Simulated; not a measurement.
Records of electronic-structure calculations.

```
NbB3 (built on the sites of a database entry of TaGa3): phonons and vibrational 
1.0
    -1.56059    1.56059    3.68268
     1.56059   -1.56059    3.68268
     1.56059    1.56059   -3.68268
Nb B
1 3
Direct
  0.00000 0.00000 0.00000
  0.50000 0.50000 0.00000
  0.75000 0.25000 0.50000
  0.25000 0.75000 0.50000
# method: DFT PBE+D3(BJ), scalar-relativistic, plane waves, PAW
# program: unnamed code
# settings of one run: cutoff 420 eV, 20×20×20 k-mesh, 2×2×2 q-mesh, Methfessel-Paxton occupations, smearing width 0.2 eV
# cost: 2 runs, 5 min in all on 8 threads of Intel Xeon Platinum 8488C (Sapphire Rapids), shared host (the runs of this entry)
# notes: The structure was built from a prototype and need not be the compound’s stable phase. The program’s warnings: eigensolver not converged, phonon interpolation lacks quadrupole term and vibrations at or below zero. With no gap, or one that is small against the smearing, the frequencies hang on the k mesh and the smearing, most of all near Kohn anomalies. A phonon run warned that its eigensolver left some bands unconverged in a pass. In the phonons the program treats the change of the C6 weights of the dispersion term with coordination only in part. The starting cell was built on a prototype and not taken from a measurement, so the phase need not exist. [rest of the remark cut]
# space group (within 0.01 Å): I4/mmm
# volume per atom: 8.97 Å³
# electronic character: no gap on this mesh
# highest optical mode at the zone centre (no LO-TO term): 671 cm⁻¹
# lowest optical zone-centre mode: -461 cm⁻¹
# lowest mode on the q mesh (acoustic modes at Γ apart): -461 cm⁻¹
# highest frequency on the path or at a solved wavevector: 724 cm⁻¹
# imaginary modes on the 2×2×2 q mesh: yes
```

[Logs are printed without paths, hosts, clocks, repeated set-up lines and the standing remarks that a program may print on its own settings, such as how far it seeks lower states.]

[Hosts, paths, dates, database ids (printed as entryN), source tags and the programs' standing remarks are cut or masked in the printed files.]
